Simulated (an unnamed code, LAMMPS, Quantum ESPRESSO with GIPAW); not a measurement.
# 29Si and 27Al NMR of a model of lanthanum aluminosilicate glass, part 2 of 3

LAMMPS, the unnamed code and Quantum ESPRESSO with GIPAW; PBE.

So far. Step 1 (A classical quench): After the quench: divalent ions replaced, three for two, by La3.

### 3. Electric field gradients

Quadrupolar couplings follow from the ground-state density, with its shape near the nuclei restored by PAW, so they come from a single point.

This step: DFT, PBE, plane waves, PAW, scalar-relativistic, field gradients; PAW set soft_1, on the relaxed atoms.

input.yaml

```yaml
crystal:
  lattice:
    - [8.66590783, -0.09602983, -0.34166573]
    - [-0.09602983, 8.26851094, 0.36127464]
    - [-0.34166573, 0.36127464, 8.13550621]
  atoms:
    - { symbol: Si, position: [0.50283425, 0.42712041, 0.07027022] }
    - { symbol: Si, position: [0.21158293, 0.92476493, 0.93687639] }
[... 29 atom lines left out ...]
    - { symbol: O, position: [0.67032913, 0.71141646, 0.64980606] }
    - { symbol: O, position: [0.15257774, 0.4456636, 0.39276264] }
    - { symbol: O, position: [0.83250366, 1.00887457, 0.58404506] }
    - { symbol: O, position: [0.35870963, 0.32594715, 0.9854656] }
    - { symbol: O, position: [0.72538731, 0.94434165, 0.29343597] }
    - { symbol: O, position: [0.92995307, 0.1834681, 0.33404588] }
  symmetry: { detect: false }
kpoints:
  mp_grid: { grid: [2, 2, 2] }
scf:
  occupations: { method: fixed }
hamiltonian:
  xc: pbe
  pseudopotentials: { kind: paw, frozen_core: stored, paw: { folder: soft_1 } }
output:
  forces: true
  stress: true
  efg:
    quadrupole_moments_barn: { La: 0.206, Al: 0.1466, Ca: -0.0408, O: -0.02558 }
  write_density: true
  write_potential: true
  elf: true
  volumetric_format: npy
```

The run is started by

```console
dft run input.yaml --threads 4 --pin off --max-ram 14336MiB --backend cpu --events-out ev --progress --plain --runs-dir out
```

The log of the run:

```text
[... set-up, SCF cycles and energies left out ...]
--- PAW observables at the nuclei: V_zz in 10²¹ V/m², potentials from the cell's mean, atoms counted from 1 ---
  atom   1  Si V_zz =    -2.058712   η = 0.8533   by run symmetry: not_imposed
            electrostatic potential = -1357.000846 V   contact ρ = none
  atom   2  Si V_zz =    -2.234099   η = 0.3783   by run symmetry: not_imposed
            electrostatic potential = -1357.189113 V   contact ρ = none
  atom   3  Si V_zz =    -3.064992   η = 0.5188   by run symmetry: not_imposed
            electrostatic potential = -1357.021310 V   contact ρ = none
  atom   4  Si V_zz =    -2.129386   η = 0.9302   by run symmetry: not_imposed
            electrostatic potential = -1356.531548 V   contact ρ = none
  atom   5  Si V_zz =    -2.847372   η = 0.6134   by run symmetry: not_imposed
            electrostatic potential = -1356.393057 V   contact ρ = none
  atom   6  La V_zz =   -17.761015   η = 0.9977   by run symmetry: not_imposed   C_q = -88.4686 MHz
            electrostatic potential = -9871.133414 V   contact ρ = none
  atom   7  La V_zz =    +8.388497   η = 0.6635   by run symmetry: not_imposed   C_q = +41.7836 MHz
            electrostatic potential = -9870.733877 V   contact ρ = none
  atom   8  La V_zz =   +15.990415   η = 0.1454   by run symmetry: not_imposed   C_q = +79.6492 MHz
            electrostatic potential = -9871.413004 V   contact ρ = none
  atom   9  La V_zz =   +20.561558   η = 0.7337   by run symmetry: not_imposed   C_q = +102.4183 MHz
            electrostatic potential = -9871.014944 V   contact ρ = none
  atom  10  Al V_zz =    +2.122772   η = 0.6084   by run symmetry: not_imposed   C_q = +7.5247 MHz
            electrostatic potential = -1227.978017 V   contact ρ = none
  atom  11  Al V_zz =    +1.940744   η = 0.8687   by run symmetry: not_imposed   C_q = +6.8795 MHz
            electrostatic potential = -1227.893798 V   contact ρ = none
  atom  12  Al V_zz =    +0.855911   η = 0.7343   by run symmetry: not_imposed   C_q = +3.0340 MHz
            electrostatic potential = -1228.590048 V   contact ρ = none
  atom  13  Al V_zz =    +1.953580   η = 0.8325   by run symmetry: not_imposed   C_q = +6.9250 MHz
            electrostatic potential = -1228.272625 V   contact ρ = none
  atom  14  Ca V_zz =    +5.551969   η = 0.0608   by run symmetry: not_imposed   C_q = -5.4772 MHz
            electrostatic potential = -2213.809216 V   contact ρ = none
  atom  15  O  V_zz =    +6.032326   η = 0.4455   by run symmetry: not_imposed   C_q = -3.7311 MHz
            electrostatic potential = -621.508563 V   contact ρ = none
  atom  16  O  V_zz =    +6.378655   η = 0.8979   by run symmetry: not_imposed   C_q = -3.9453 MHz
            electrostatic potential = -621.149958 V   contact ρ = none
  atom  17  O  V_zz =    +4.664938   η = 0.8817   by run symmetry: not_imposed   C_q = -2.8854 MHz
            electrostatic potential = -621.531867 V   contact ρ = none
  atom  18  O  V_zz =    +2.501614   η = 0.6785   by run symmetry: not_imposed   C_q = -1.5473 MHz
            electrostatic potential = -622.211570 V   contact ρ = none
  atom  19  O  V_zz =    +4.797869   η = 0.6990   by run symmetry: not_imposed   C_q = -2.9676 MHz
            electrostatic potential = -621.457237 V   contact ρ = none
  atom  20  O  V_zz =    +5.713037   η = 0.2920   by run symmetry: not_imposed   C_q = -3.5336 MHz
            electrostatic potential = -620.547647 V   contact ρ = none
  atom  21  O  V_zz =    +6.285004   η = 0.7248   by run symmetry: not_imposed   C_q = -3.8874 MHz
            electrostatic potential = -621.551137 V   contact ρ = none
  atom  22  O  V_zz =   +10.451432   η = 0.1948   by run symmetry: not_imposed   C_q = -6.4644 MHz
            electrostatic potential = -620.484539 V   contact ρ = none
  atom  23  O  V_zz =    +6.325021   η = 0.4444   by run symmetry: not_imposed   C_q = -3.9122 MHz
            electrostatic potential = -622.005114 V   contact ρ = none
  atom  24  O  V_zz =    +4.735539   η = 0.3423   by run symmetry: not_imposed   C_q = -2.9290 MHz
            electrostatic potential = -621.663746 V   contact ρ = none
  atom  25  O  V_zz =    +5.206169   η = 0.4650   by run symmetry: not_imposed   C_q = -3.2201 MHz
[...]
atom  26  O  V_zz =    +2.957772   η = 0.6295   by run symmetry: not_imposed   C_q = -1.8294 MHz
[...]
atom  27  O  V_zz =    +6.311232   η = 0.4755   by run symmetry: not_imposed   C_q = -3.9036 MHz
[...]
atom  28  O  V_zz =    +2.634945   η = 0.6875   by run symmetry: not_imposed   C_q = -1.6298 MHz
[...]
atom  29  O  V_zz =    +2.684568   η = 0.0314   by run symmetry: not_imposed   C_q = -1.6605 MHz
[...]
atom  30  O  V_zz =    +5.226056   η = 0.4145   by run symmetry: not_imposed   C_q = -3.2324 MHz
            electrostatic potential = -621.648055 V   contact ρ = none
  atom  31  O  V_zz =    +9.159632   η = 0.3917   by run symmetry: not_imposed   C_q = -5.6654 MHz
            electrostatic potential = -620.761869 V   contact ρ = none
  atom  32  O  V_zz =    +2.907394   η = 0.3918   by run symmetry: not_imposed   C_q = -1.7983 MHz
            electrostatic potential = -621.301721 V   contact ρ = none
  atom  33  O  V_zz =    +6.430801   η = 0.5948   by run symmetry: not_imposed   C_q = -3.9776 MHz
            electrostatic potential = -620.902111 V   contact ρ = none
  atom  34  O  V_zz =    +6.778634   η = 0.3114   by run symmetry: not_imposed   C_q = -4.1927 MHz
            electrostatic potential = -621.305371 V   contact ρ = none
  atom  35  O  V_zz =    +6.870340   η = 0.5387   by run symmetry: not_imposed   C_q = -4.2495 MHz
            electrostatic potential = -621.467374 V   contact ρ = none
  atom  36  O  V_zz =    +4.877525   η = 0.3777   by run symmetry: not_imposed   C_q = -3.0169 MHz
            electrostatic potential = -621.311401 V   contact ρ = none
  atom  37  O  V_zz =    +7.982959   η = 0.3393   by run symmetry: not_imposed   C_q = -4.9376 MHz
            electrostatic potential = -621.254625 V   contact ρ = none
--- Band table (eV; the first three rows and the last of 8) ---
[...]
```

It took 35 s on 4 threads of Arm Neoverse V1, shared host; peak memory 2.2 GiB.

The largest coupling is 102.4 MHz, on La9 (La[6]).

Electrostatic potential energy in the ab plane at fractional z = 0.924, with atoms of Si and La and Al and O within 0.2 Å of it. With pseudopotentials it is smooth inside the atoms' cores, unlike the true potential.

Values in eV, 12 rows by 16 columns, each cell a mean:
```
 10   3 -23 -15 -25   0   8   7   3   1   3  -2 -10   5  11  11
  9   4 -15 -23 -17   4   9   9   8   8   8 -19 -32 -10  10  10
  7   0  -1   4   6   9  10  10  10  10  10   4  -5   1   1   3
 -1   6   9  10  10  10  11  10  10  10  10   8  -2 -22 -27 -21
 -8   6  10  11  11  10  10  10  10   9   8   6 -11 -29 -14 -30
  1   7   9  10  10  10   9   7   2 -22 -20   4  -2 -21 -26 -18
  7   7   5   5   9   9   8   5  -1 -24 -20   6   7   3   2   5
  6  -3  -4  -6   0 -11  -6   7   7   7   8  10   9   9   9   9
  5  -6   8   1  -4  -6   0   9   8   8   8   8   9   9  10  10
  8  -2  -7  -3   5   9  10   8   5   3   3   6   8   9  10  10
  6 -26 -28   1   8   9   8   5  -3 -11  -6   2   7   9  11  11
  8 -15 -22 -13  -4   6   7   4  -5 -14  -8   2   8  10  11  11
```
Columns run along a (8.7 Å; values clipped at the 3rd and 97th percentile), rows up along b (8.3 Å). Atoms in or near the plane, at fractional coordinates: Si at (0.21, 0.92), La at (0.89, 0.62), Al at (0.16, 0.29), O at (0.12, 0.09), O at (0.61, 0.49), O at (0.76, 0.87).

Valence density in the ab plane at fractional z = 0.924, with atoms of Si and La and Al and O within 0.2 Å of it. It is the smooth field of the valence electrons, not physical close to the nuclei.

Values in e/Å³, 12 rows by 16 columns, each cell a mean:
```
0.1 0.3 0.4 0.2 0.3 0.3 0.1 0.1 0.1 0.2 0.3 1.1 2.1 0.7 0.1 0.0
0.1 0.4 0.5 0.3 0.2 0.2 0.1 0.0 0.0 0.1 0.4 2.9 6.4 1.9 0.2 0.0
0.3 1.0 1.0 0.3 0.1 0.0 0.0 0.0 0.0 0.0 0.1 0.6 1.2 0.6 0.3 0.2
0.4 0.5 0.4 0.1 0.0 0.0 0.0 0.0 0.0 0.0 0.0 0.1 0.4 1.1 1.4 1.0
0.5 0.1 0.0 0.0 0.0 0.0 0.0 0.0 0.1 0.3 0.3 0.2 0.6 1.6 1.8 1.6
0.2 0.1 0.0 0.0 0.0 0.0 0.0 0.1 0.7 3.5 3.2 0.6 0.4 1.0 1.3 0.9
0.2 0.2 0.1 0.1 0.1 0.3 0.3 0.2 0.8 3.8 3.3 0.5 0.1 0.1 0.2 0.2
0.3 0.3 0.1 0.1 0.6 1.8 1.4 0.3 0.2 0.4 0.3 0.1 0.0 0.0 0.0 0.1
0.1 0.1 0.1 0.1 0.5 1.3 1.0 0.2 0.1 0.0 0.0 0.0 0.0 0.0 0.0 0.0
0.2 0.6 0.7 0.3 0.1 0.2 0.1 0.1 0.1 0.1 0.1 0.0 0.0 0.0 0.0 0.0
0.6 4.4 4.5 0.9 0.1 0.0 0.0 0.1 0.3 0.6 0.4 0.1 0.0 0.0 0.0 0.1
0.4 2.6 2.8 0.8 0.2 0.1 0.1 0.1 0.4 0.8 0.5 0.2 0.1 0.1 0.0 0.0
```
Columns run along a (8.7 Å), rows up along b (8.3 Å). Atoms in or near the plane, at fractional coordinates: Si at (0.21, 0.92), La at (0.89, 0.62), Al at (0.16, 0.29), O at (0.12, 0.09), O at (0.61, 0.49), O at (0.76, 0.87).

### 4. Ground state in pw.x

gipaw.x reads the ground state of pw.x, so the SCF is repeated there with files that carry the core reconstruction and a tight threshold. One k-point at (¼, ¼, ¼) stands for the zone, which converges faster than Γ at the same cost.

A patched development version of Quantum ESPRESSO. The PAW files were made with ld1.x from the pslibrary 1.0.0 recipes, with GIPAW reconstruction switched on.

scf.in

```
&control
  calculation = 'scf'
  prefix = 'x'
  outdir = './tmp/'
  pseudo_dir = './'
/
&system
  ibrav = 0
  nat = 37
  ntyp = 5
  ecutwfc = 75
  ecutrho = 540
  nbnd = 112
  nosym = .true.
/
&electrons
  conv_thr = 1.0d-09
  mixing_beta = 0.7
  electron_maxstep = 100
/
ATOMIC_SPECIES
  Si 28.085 Si.pbe-n-kjpaw_psl.1.0.0-gipaw.UPF
  La 138.905 La.pbe-spfn-kjpaw_psl.1.0.0-gipaw.UPF
  Al 26.982 Al.pbe-n-kjpaw_psl.1.0.0-gipaw.UPF
  Ca 40.078 Ca.pbe-spn-kjpaw_psl.1.0.0-gipaw.UPF
  O 15.999 O.pbe-n-kjpaw_psl.1.0.0-gipaw.UPF
CELL_PARAMETERS angstrom
  8.66590783 -0.09602983 -0.34166573
  -0.09602983 8.26851094 0.36127464
  -0.34166573 0.36127464 8.13550621
ATOMIC_POSITIONS crystal
  Si 0.50283425 0.42712041 0.07027022
  Si 0.21158293 0.92476493 0.93687639
  Si 0.89321372 0.99505170 0.39749932
  Si 0.23742845 0.39058613 0.57720702
  Si 0.36608401 0.01663617 0.61740822
  La 0.59941505 0.04927568 0.04078290
  La 0.23807422 0.74394320 0.29924074
  La 0.69667084 0.64261552 0.36160199
  La 0.89294470 0.61568748 -0.06305002
  Al 0.56550139 0.52537509 0.69311718
  Al 0.99967044 0.37142305 0.25648955
  Al 0.16194563 0.29308251 0.92352107
  Al 0.70716665 0.90398094 0.71602087
  Ca 0.63433527 0.19410031 0.45293963
  O 0.47272946 0.57636466 0.18311057
  O 0.37368231 0.53063484 0.60034544
  O 0.36526078 0.92417195 1.07109454
  O 0.66924039 0.42161264 0.55951093
  O 0.11569111 0.76352490 1.00684450
  O 0.54547637 0.03814150 0.70994238
  O 0.11977755 0.38934794 0.72193670
  O 0.31575842 0.20881093 0.57493085
  O 0.11540164 0.08779103 0.93490372
  O 0.60548683 0.28757503 0.18462455
  O 0.01856746 0.85679805 0.38630954
  O 0.04253370 0.38432660 0.04899712
  O 0.60897122 0.48763889 0.91056036
  O 0.76292767 0.87051988 0.92727877
  O 0.87498690 0.54233820 0.21932504
  O 0.38298059 0.93291308 0.44889193
  O 0.26249952 0.90929223 0.74677975
  O 0.67032913 0.71141646 0.64980606
  O 0.15257774 0.44566360 0.39276264
  O 0.83250366 1.00887457 0.58404506
  O 0.35870963 0.32594715 0.98546560
  O 0.72538731 0.94434165 0.29343597
  O 0.92995307 0.18346810 0.33404588
K_POINTS crystal
  1
  0.25 0.25 0.25 1
```

The run is started by

```console
mpirun -np 4 pw.x -in scf.in > scf.out
```

The log of the run:

```text
bravais-lattice index     =            0
     lattice parameter (alat)  =      16.3899  a.u.
     unit-cell volume          =    3919.4003 (a.u.)^3
     number of atoms/cell      =           37
     number of atomic types    =            5
     number of electrons       =       224.00
     number of Kohn-Sham states=          112
     kinetic-energy cutoff     =      75.0000  Ry
     charge density cutoff     =     540.0000  Ry
     scf convergence threshold =      1.0E-09
     mixing beta               =       0.7000
     number of iterations used =            8  plain     mixing
     Exchange-correlation= SLA-PW-PBX-PBC
                           (   1   4   3   4   0   0   0)
[...]
Si                4.00    28.08500     Si( 1.00)
     La               11.00   138.90500     La( 1.00)
     Al                3.00    26.98200     Al( 1.00)
     Ca               10.00    40.07800     Ca( 1.00)
     O                 6.00    15.99900     O ( 1.00)

     No symmetry found
[...]
number of k points=     1
[...]
Dense  grid:   830539 G-vectors     FFT dimensions: ( 125, 120, 120)

     Smooth grid:   343949 G-vectors     FFT dimensions: (  96,  90,  90)

     Check: negative core charge=   -0.000001

     Initial potential from superposition of free atoms

     starting charge     223.8641, renormalised to     224.0000
     Starting wfcs are  216 randomized atomic wfcs

     Self-consistent Calculation

     iteration #  1     ecut=    75.00 Ry     beta= 0.70
     Davidson diagonalization with overlap
     ethr =  1.00E-02,  avg # of iterations =  2.0

     total energy              =   -3313.93493927 Ry
     estimated scf accuracy    <      12.61854294 Ry

     iteration #  2     ecut=    75.00 Ry     beta= 0.70
     Davidson diagonalization with overlap
     ethr =  5.63E-03,  avg # of iterations =  5.0

     total energy              =   -3319.79480347 Ry
     estimated scf accuracy    <       6.88727635 Ry

     iteration #  3     ecut=    75.00 Ry     beta= 0.70
     Davidson diagonalization with overlap
     ethr =  3.07E-03,  avg # of iterations =  2.0

     total energy              =   -3319.58212219 Ry
     estimated scf accuracy    <       1.88925179 Ry

     iteration #  4     ecut=    75.00 Ry     beta= 0.70
     Davidson diagonalization with overlap
     ethr =  8.43E-04,  avg # of iterations =  7.0

     total energy              =   -3320.86024039 Ry
     estimated scf accuracy    <       0.75274484 Ry

     iteration #  5     ecut=    75.00 Ry     beta= 0.70
     Davidson diagonalization with overlap
     ethr =  3.36E-04,  avg # of iterations =  9.0

     total energy              =   -3321.42023064 Ry
     estimated scf accuracy    <       0.49148408 Ry

     iteration #  6     ecut=    75.00 Ry     beta= 0.70
     Davidson diagonalization with overlap
     ethr =  2.19E-04,  avg # of iterations =  2.0

     total energy              =   -3321.14298845 Ry
     estimated scf accuracy    <       0.72285355 Ry

[...]
c_bands:  2 eigenvalues not converged
[...]
total energy              =   -3321.22609333 Ry
[...]
iteration # 43     ecut=    75.00 Ry     beta= 0.70
     Davidson diagonalization with overlap
     c_bands:  5 eigenvalues not converged
     ethr =  6.25E-13,  avg # of iterations = 20.0

     total energy              =   -3321.22609332 Ry
     estimated scf accuracy    <       0.00000003 Ry

     iteration # 44     ecut=    75.00 Ry     beta= 0.70
     Davidson diagonalization with overlap
     ethr =  6.25E-13,  avg # of iterations =  7.0

     total energy              =   -3321.22609332 Ry
     estimated scf accuracy    <          4.7E-09 Ry

     iteration # 45     ecut=    75.00 Ry     beta= 0.70
     Davidson diagonalization with overlap
     ethr =  6.25E-13,  avg # of iterations =  6.0

     End of self-consistent calculation
     [one-electron energies left out]

!    total energy              =   -3321.22609332 Ry
     total all-electron energy =    -77618.087436 Ry
     estimated scf accuracy    <          7.9E-10 Ry

     The total energy is the sum of the following terms:
     one-electron contribution =    -513.44341200 Ry
     hartree contribution      =     383.74760037 Ry
     xc contribution           =    -520.29641913 Ry
     ewald contribution        =    -739.70938447 Ry
     one-center paw contrib.   =   -1931.52447809 Ry

     convergence has been achieved in  45 iterations
[...]
JOB DONE.
```

(Continued in part 3 of 3.)

[Banner, clock, file and message-heading lines were taken out of the pw.x and gipaw.x logs.]

[Logs are printed without paths, hosts, clocks, repeated set-up lines and the standing remarks that a program may print on its own settings, such as how far it seeks lower states.]

[Hosts, paths, dates, database ids (printed as entryN), source tags and the programs' standing remarks are cut or masked in the printed files.]

[Where a shifted k mesh is named, it is that of the shielding runs; field gradients and relaxations by the unnamed code can have run on the unshifted mesh.]

[This study's Quantum ESPRESSO runs used a patched development version (8.0dev).]
